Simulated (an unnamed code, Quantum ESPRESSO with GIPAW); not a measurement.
# NMR parameters of a model of germanate glass, Ge10Li6O23, part 2 of 2

LAMMPS, the unnamed code and Quantum ESPRESSO with GIPAW; PBE.

So far. Step 1 (Field gradients): The largest coupling is 53.6 MHz, on Ge1 (Ge[6]).

## 3. GIPAW: job nmr

Level of this step: DFT, PBE, plane-wave PAW (pslibrary 1.0.0 recipes), scalar-relativistic, GIPAW shieldings (Quantum ESPRESSO with GIPAW).

Linear response to a magnetic field of long wavelength gives the induced current, and from it the shielding tensor of every atom at once.

File nmr.in:

```
&inputgipaw
  job = 'nmr'
  prefix = 'x'
  tmp_dir = './tmp/'
  restart_mode = 'from_scratch'
  verbosity = 'low'
  q_gipaw = 0.01
  spline_ps = .true.
  conv_threshold = 1.0d-12
  use_nmr_macroscopic_shape = .false.
  pawproj(1) = .true.
  pawproj(2) = .true.
  pawproj(3) = .true.
/
```

On the command line:

```
> mpirun -np 4 gipaw.x -in nmr.in > nmr.out
```

The program printed:

```text
[banner, memory and clock lines left out]
[a note of our patched build left out]

     Parallelizing q-star over 1 images

     IMPORTANT: XC functional enforced from input :
     Exchange-correlation= PBE
                           (   1   4   3   4   0   0   0)
     Any further DFT definition will be discarded
     Please, verify this is what you really want

     Check: negative core charge=   -0.000004
[...]
alpha_pv=     86.1516 eV

     spline_ps is .false., expect some extrapolation errors

     q-space interpolation up to    60.00 Rydberg

     GIPAW job: nmr
     NMR macroscopic correction: no
[...]
Computing the magnetic susceptibility     isolve=0    ethr=  0.1000E-11
     Starting from scratch
     k-point #    1 of     1      pool #  1

     End of magnetic susceptibility calculation

     f-sum rule (1st term):
          -201.1072          0.2228          0.5064
             0.2467       -201.0002          0.3187
             0.4987          0.3211       -201.0570

     f-sum rule (2nd term):
            -3.6332          0.0177          0.0240
             0.0185         -3.6346         -0.0204
             0.0236         -0.0211         -3.6523

     f-sum rule (should be  -204.8223):
          -204.7405          0.2404          0.5304
             0.2653       -204.6348          0.2984
             0.5223          0.3000       -204.7093

[... susceptibilities left out ...]
     Contributions to the NMR chemical shifts: -------------------------------

     Macroscopic shape contribution in ppm:                    0.00
             0.0000          0.0000          0.0000
             0.0000          0.0000          0.0000
             0.0000          0.0000          0.0000

     Core contribution in ppm:

     Atom  1  Ge  pos: (  0.203511  0.575632  0.022911)  core sigma:        2451.73
     Atom  2  Ge  pos: (  0.974422  0.910621  0.114461)  core sigma:        2451.73
     Atom  3  Ge  pos: (  0.043556  0.042914  0.510230)  core sigma:        2451.73
     Atom  4  Ge  pos: (  0.934989  0.427835  0.391763)  core sigma:        2451.73
     Atom  5  Ge  pos: (  0.893451  0.683033  0.769644)  core sigma:        2451.73
[...]
Atom 10  Ge  pos: (  0.474856  0.561658  0.696567)  core sigma:        2451.73
     Atom 11  Li  pos: (  0.714520  0.821601  0.460369)  core sigma:           0.00
     Atom 12  Li  pos: (  0.168426  0.716005  0.419815)  core sigma:           0.00
     Atom 13  Li  pos: (  0.250071  0.931456  0.784380)  core sigma:           0.00
     Atom 14  Li  pos: (  0.670765  0.693266  0.141163)  core sigma:           0.00
     Atom 15  Li  pos: (  0.314775  0.173556  0.062632)  core sigma:           0.00
     Atom 16  Li  pos: (  0.432160  0.867639  0.047748)  core sigma:           0.00
     Atom 17  O   pos: (  0.980786  0.515782  0.916714)  core sigma:         271.07
     Atom 18  O   pos: (  0.824413  0.805322  0.993183)  core sigma:         271.07
     Atom 19  O   pos: (  0.522876  0.339828  0.674055)  core sigma:         271.07
     Atom 20  O   pos: (  0.995904  0.885167  0.700610)  core sigma:         271.07
     Atom 21  O   pos: (  0.061722  0.112676  0.044028)  core sigma:         271.07
[...]
Atom 39  O   pos: (  0.438369  0.233953  0.287041)  core sigma:         271.07

     Bare contribution in ppm:

     Atom  1  Ge  pos: (  0.203511  0.575632  0.022911)  bare sigma:          25.74
[...]
Atom  2  Ge  pos: (  0.974422  0.910621  0.114461)  bare sigma:          25.69
[...]
Atom  3  Ge  pos: (  0.043556  0.042914  0.510230)  bare sigma:          25.28
[...]
Atom  4  Ge  pos: (  0.934989  0.427835  0.391763)  bare sigma:          26.33
[...]
Atom  5  Ge  pos: (  0.893451  0.683033  0.769644)  bare sigma:          25.52
[...]
Atom 15  Li  pos: (  0.314775  0.173556  0.062632)  Total sigma:          78.24
[...]
Li     15    anisotropy:     -6.47    eta:    0.1119
[...]
Atom 16  Li  pos: (  0.432160  0.867639  0.047748)  Total sigma:          78.38
[...]
Li     16    anisotropy:     -8.98    eta:    0.5794
[...]
Atom 17  O   pos: (  0.980786  0.515782  0.916714)  Total sigma:         -28.65
[...]
O      17    anisotropy:    134.79    eta:    0.6515
[...]
Atom 18  O   pos: (  0.824413  0.805322  0.993183)  Total sigma:          77.05
[...]
O      18    anisotropy:    127.83    eta:    0.9586
[...]
Atom 19  O   pos: (  0.522876  0.339828  0.674055)  Total sigma:         122.26
[...]
O      19    anisotropy:   -104.24    eta:    0.8944
[...]
Atom 20  O   pos: (  0.995904  0.885167  0.700610)  Total sigma:          94.90
[...]
O      20    anisotropy:    145.08    eta:    0.9096
[...]
Atom 21  O   pos: (  0.061722  0.112676  0.044028)  Total sigma:         117.81
[...]
O      21    anisotropy:    119.40    eta:    0.7911
[...]
Atom 22  O   pos: (  0.672469  0.686527  0.690687)  Total sigma:         148.06
[...]
O      22    anisotropy:     55.51    eta:    0.2776
[...]
Atom 23  O   pos: (  0.555955  0.897483  0.264828)  Total sigma:         183.14
[...]
O      23    anisotropy:   -141.39    eta:    0.5714
[...]
Atom 24  O   pos: (  0.243026  0.358922  0.947474)  Total sigma:           4.31
[...]
O      24    anisotropy:   -175.11    eta:    0.6450
[...]
Atom 25  O   pos: (  0.630744  0.025215  0.579797)  Total sigma:         129.15
[...]
O      25    anisotropy:    -48.27    eta:    0.8719
[...]
Atom 26  O   pos: (  0.104536  0.521320  0.244896)  Total sigma:         115.29
[...]
O      26    anisotropy:    134.72    eta:    0.2218
[...]
Atom 27  O   pos: (  0.985680  0.560746  0.573438)  Total sigma:         104.20
[...]
O      27    anisotropy:    129.32    eta:    0.1968
[...]
Atom 28  O   pos: (  0.252214  0.981239  0.467108)  Total sigma:         129.40
[...]
O      28    anisotropy:    130.04    eta:    0.6159
[...]
Atom 29  O   pos: (  0.453114  0.038130  0.907319)  Total sigma:         175.12
[...]
O      29    anisotropy:    119.75    eta:    0.4740
[...]
Atom 30  O   pos: (  0.723352  0.506986  0.311650)  Total sigma:         159.69
[...]
O      30    anisotropy:     88.43    eta:    0.9549
[...]
Atom 31  O   pos: (  0.440129  0.570462  0.116087)  Total sigma:         134.91
[...]
O      31    anisotropy:   -144.96    eta:    0.6397
[...]
Atom 32  O   pos: (  0.393971  0.588525  0.477093)  Total sigma:         135.24
[...]
O      32    anisotropy:   -115.79    eta:    0.4417
[...]
Atom 33  O   pos: (  0.327215  0.678581  0.823951)  Total sigma:         107.19
[...]
O      33    anisotropy:    148.94    eta:    0.8795
[...]
Atom 34  O   pos: (  0.938431  0.888159  0.347486)  Total sigma:          65.21
[...]
O      34    anisotropy:    -97.04    eta:    0.5115
[...]
Atom 35  O   pos: (  0.177792  0.812585  0.069273)  Total sigma:          88.73
[...]
O      35    anisotropy:   -172.14    eta:    0.5293
[...]
Atom 36  O   pos: (  0.921003  0.198133  0.399156)  Total sigma:          76.41
[...]
O      36    anisotropy:    124.68    eta:    0.9768
[...]
Atom 37  O   pos: (  0.117226  0.199108  0.673408)  Total sigma:          58.31
[...]
O      37    anisotropy:     74.78    eta:    0.8967
[...]
Atom 38  O   pos: (  0.794485  0.216007  0.886737)  Total sigma:         131.42
[...]
O      38    anisotropy:    116.86    eta:    0.7759
[...]
Atom 39  O   pos: (  0.438369  0.233953  0.287041)  Total sigma:         167.29
[...]
O      39    anisotropy:     84.70    eta:    0.3559
[...]
```

Hardware: 4 MPI ranks of Intel Xeon 6975P-C (Granite Rapids), shared host.

This build of gipaw.x prints that it isn't audited and that its numbers are no references by themselves.

The f-sum rule, a check on cutoff and mesh, is missed by at most 0.19 electrons on its diagonal, or 0.005 an atom. Its off-diagonal terms don't vanish on a single k-point.

## 4. NMR parameters atom by atom

A spectrum shows classes of sites and no single atoms, so each atom is labelled by its neighbours.

Shifts follow from reference lines fitted to measured solids with this functional and these files. 7Li: δ = (88.02 − σ), zero at aqueous Li+, fitted to 7 measured sites in Li2CO3, Li2O, Li2S, Li2Si2O5, Li3PO4, LiF and SrLi2SiO4, with a scatter of 0.56 ppm (standard error over the points kept). Those crystals were relaxed in atoms and cell by the unnamed code on the PAW set used for this model (soft_1). The σ that goes into the line is σ_iso plus the shape term of a spherical sample, 8.0 ppm here.

The shieldings hold no macroscopic shape term. Neighbours count within bond cut-offs, each next neighbour once, also across a shared edge; Qn counts bridges to any network cation, and angles are those at anions between two network cations; modifiers count anions within a fixed reach (Li 2.6, Na and Ca 3.0, Sr 3.2, Ba 3.4, K 3.45 Å to O), and bonds to H stay out of an anion's mean; (×n) marks like atoms. Qn is a tetrahedron with n bridging anions; a number in brackets is a coordination number. C_Q is for 7Li, 17O and 73Ge.

```tsv
atom	surroundings	further	mean bond (Å)	bridge angle (°)	σ_iso (ppm)	span (ppm)	δ_iso (ppm)	C_Q (MHz)	η_Q
Ge1	Ge[6]	next 6 Ge (an anion bridges three) (a shared edge)	1.924	126	1543	183	-	53.6	0.31
Ge2	Ge[4]	next 4 Ge	1.787	127	1339	179	-	-21.9	0.75
Ge3	Ge[5]	next 5 Ge	1.873	136	1467	199	-	-40.8	0.38
Ge4	Ge[4]	next 4 Ge	1.786	144	1402	215	-	-30.8	0.93
Ge5	Ge[5]	next 6 Ge (an anion bridges three)	1.875	139	1487	248	-	22.6	0.60
Ge6	Ge[4]	next 4 Ge	1.785	130	1361	145	-	-21.5	0.28
Ge7	Ge[5]	next 5 Ge (an anion bridges three) (a shared edge)	1.870	133	1481	245	-	-31.7	0.92
Ge8	Ge[4]	next 3 Ge	1.772	140	1378	340	-	43.5	0.75
Ge9	Ge[4]	next 3 Ge	1.782	135	1330	246	-	31.9	0.58
Ge10	Ge[4]	next 4 Ge	1.772	131	1359	278	-	43.5	0.29
Li11	Li[4]	-	2.043	-	79.06	6.7	0.94	0.180	0.71
Li12	Li[5]	-	2.139	-	79.95	5.8	0.05	-0.091	0.68
Li13	Li[5]	-	2.212	-	79.79	10.4	0.20	-0.224	0.98
Li14	Li[4]	-	1.966	-	77.84	15.2	2.16	0.180	0.85
Li15	Li[4]	-	1.936	-	78.24	6.7	1.76	0.128	0.66
Li16	Li[5]	-	2.120	-	78.38	10.7	1.61	-0.292	0.50
O17	O on 3 (GeGeGe)	-	1.968	-	-28.7	-	-	7.54	0.63
O18	bridging Ge-O-Ge	near 1 Li	1.898	120	77.0	-	-	-7.62	0.68
O19	bridging Ge-O-Ge	-	1.771	146	122.3	-	-	-8.27	0.56
O20	bridging Ge-O-Ge	near 1 Li	1.854	147	94.9	-	-	-8.78	0.53
O21	bridging Ge-O-Ge	near 1 Li	1.817	138	117.8	-	-	-7.83	0.43
O22	bridging Ge-O-Ge	near 1 Li	1.795	141	148.1	-	-	-8.12	0.70
O23	non-bridging Ge-O	near 3 Li	1.725	-	183.1	-	-	-7.36	0.26
O24	bridging Ge-O-Ge	near 1 Li	1.825	109	4.3	-	-	6.21	0.83
O25	bridging Ge-O-Ge	near 1 Li	1.807	124	129.1	-	-	-7.37	0.83
O26	bridging Ge-O-Ge	near 1 Li	1.841	153	115.3	-	-	-8.65	0.26
O27	bridging Ge-O-Ge	near 1 Li	1.838	145	104.2	-	-	-8.53	0.37
O28	bridging Ge-O-Ge	near 2 Li	1.827	141	129.4	-	-	-7.62	0.51
O29	non-bridging Ge-O	near 3 Li	1.725	-	175.1	-	-	-7.37	0.08
O30	bridging Ge-O-Ge	near 1 Li	1.823	143	159.7	-	-	-8.05	0.53
O31	bridging Ge-O-Ge	near 2 Li	1.860	122	134.9	-	-	-6.68	0.91
O32	bridging Ge-O-Ge	near 1 Li	1.794	117	135.2	-	-	-6.78	0.93
O33	bridging Ge-O-Ge	near 2 Li	1.863	122	107.2	-	-	-7.21	0.66
O34	bridging Ge-O-Ge	near 2 Li	1.876	124	65.2	-	-	-7.57	0.71
O35	bridging Ge-O-Ge	near 2 Li	1.832	126	88.7	-	-	-6.44	0.80
O36	bridging Ge-O-Ge	-	1.810	133	76.4	-	-	-8.84	0.36
O37	bridging Ge-O-Ge	-	1.799	133	58.3	-	-	-7.81	0.53
O38	bridging Ge-O-Ge	-	1.786	150	131.4	-	-	-9.61	0.33
O39	bridging Ge-O-Ge	near 1 Li	1.797	138	167.3	-	-	-8.31	0.63
```

Gathered by surroundings (P_Q = |C_Q| (1 + η²/3)^½):

```tsv
nucleus	surroundings	atoms	scale	mean (ppm)	range (ppm)	mean P_Q (MHz)
7Li	Li[4]	3	δ_iso	1.62	0.94 to 2.16	0.177
7Li	Li[5]	3	δ_iso	0.62	0.05 to 1.61	0.219
17O	O on 3 (GeGeGe)	1	σ_iso	-28.7	-	8.03
17O	bridging Ge-O-Ge	20	σ_iso	108.3	4.3 to 167.3	8.29
17O	non-bridging Ge-O	2	σ_iso	179.1	175.1 to 183.1	7.41
73Ge	Ge[4]	6	σ_iso	1361	1330 to 1402	34.24
73Ge	Ge[5]	3	σ_iso	1478	1467 to 1487	33.85
73Ge	Ge[6]	1	σ_iso	1543	-	54.43
```

Simulated spectrum: 7Li fast MAS, 23.5 T (388.9 MHz), central transition to second order, lines broadened by 0.4 ppm; rigid lattice, with dipolar and J couplings and satellite transitions left out.

δ (ppm), intensity and a bar:
```
     3.85       0.00 
     3.69       0.00 
     3.53       0.01 
     3.37       0.01 
     3.22       0.01 
     3.06       0.01 
     2.90       0.02 
     2.75       0.02 #
     2.59       0.05 #
     2.43       0.17 #####
     2.27       0.45 #############
     2.12       0.62 ###################
     1.96       0.62 ###################
     1.80       0.87 ##########################
     1.68       1.00 ##############################
     1.65       0.98 #############################
     1.49       0.63 ###################
     1.33       0.27 ########
     1.17       0.27 ########
     1.02       0.51 ###############
     0.93       0.57 #################
     0.86       0.53 ################
     0.70       0.27 ########
     0.55       0.17 #####
     0.39       0.39 ############
     0.23       0.84 #########################
     0.13       0.99 ##############################
     0.07       0.96 #############################
    -0.08       0.56 #################
    -0.24       0.19 ######
    -0.40       0.05 ##
    -0.55       0.02 #
    -0.71       0.02 
    -0.87       0.01 
    -1.03       0.01 
    -1.18       0.01 
    -1.34       0.00 
    -1.50       0.00 
    -1.64       0.00
```

Well-separated maxima, weaker and overlapping ones left out (ppm: height): 1.68: 1.00, 0.93: 0.57, 0.13: 0.99.

## 5. What came out

```yaml
non_bridging_anions_per_network_cation: 0.20
7li_li_with_4_neighbours: 3 atoms, mean δ_iso 1.62 ppm, mean P_Q 0.18 MHz
7li_li_with_5_neighbours: 3 atoms, mean δ_iso 0.62 ppm, mean P_Q 0.22 MHz
17o_o_on_3_gegege: 1 atom, mean σ_iso -28.7 ppm, mean P_Q 8.03 MHz
17o_bridging_ge_o_ge: 20 atoms, mean σ_iso 108.3 ppm, mean P_Q 8.29 MHz
17o_non_bridging_ge_o: 2 atoms, mean σ_iso 179.1 ppm, mean P_Q 7.41 MHz
73ge_ge_with_4_neighbours: 6 atoms, mean σ_iso 1361 ppm, mean P_Q 34.24 MHz
73ge_ge_with_5_neighbours: 3 atoms, mean σ_iso 1478 ppm, mean P_Q 33.85 MHz
73ge_ge_with_6_neighbours: 1 atom, mean σ_iso 1543 ppm, mean P_Q 54.43 MHz
```

What this shows: The 39 atoms fall into 8 classes of surroundings; 7Li covers δ_iso 0.05 to 2.16 ppm over Li[4] and Li[5]. The 7Li shift falls as the mean bond lengthens (correlation -0.80 over 6 atoms). Non-bridging oxygens have smaller couplings than bridging ones (mean P_Q 7.4 against 8.3 MHz). Higher coordination shields Ge: the mean shift (read from the shieldings) drops by 65 to 117 ppm for each further neighbour, judged on single atoms in some classes. Over the 6 sites of class Ge[4], σ_iso rises with the mean bridging angle, by 3.2 ppm for each degree (correlation +0.77; few points, so a rough guide). The shares of structural units belong to this one small cell, cooled at 100 K/ps, and are not those of a real glass; strain and the lack of motion tend to raise C_Q of tetrahedral and modifier sites. In tests on four oxide crystals this set-up gave field gradients 4 to 9 % above those of a second PAW code at oxygen, and 6 % below at Al in corundum. The response used a single k-point, (¼, ¼, ¼). In tests on three oxide cells of about 25 atoms that left errors of 1 to 3.5 ppm on Si and Al, under 1 ppm on B, Li and H and 5 to 12 ppm on O (r.m.s., against a shifted 2×2×2 mesh); other nuclei were not tested. Spans missed by up to 10 ppm on Si and Al and by tens of ppm on O, so none are given for anions.

[Banner, clock, file and message-heading lines were taken out of the pw.x and gipaw.x logs.]

[Logs are printed without paths, hosts, clocks, repeated set-up lines and the standing remarks that a program may print on its own settings, such as how far it seeks lower states.]

[Hosts, paths, dates, database ids (printed as entryN), source tags and the programs' standing remarks are cut or masked in the printed files.]

[Where a shifted k mesh is named, it is that of the shielding runs; field gradients and relaxations by the unnamed code can have run on the unshifted mesh.]

[This study's Quantum ESPRESSO runs used a patched development version (8.0dev).]
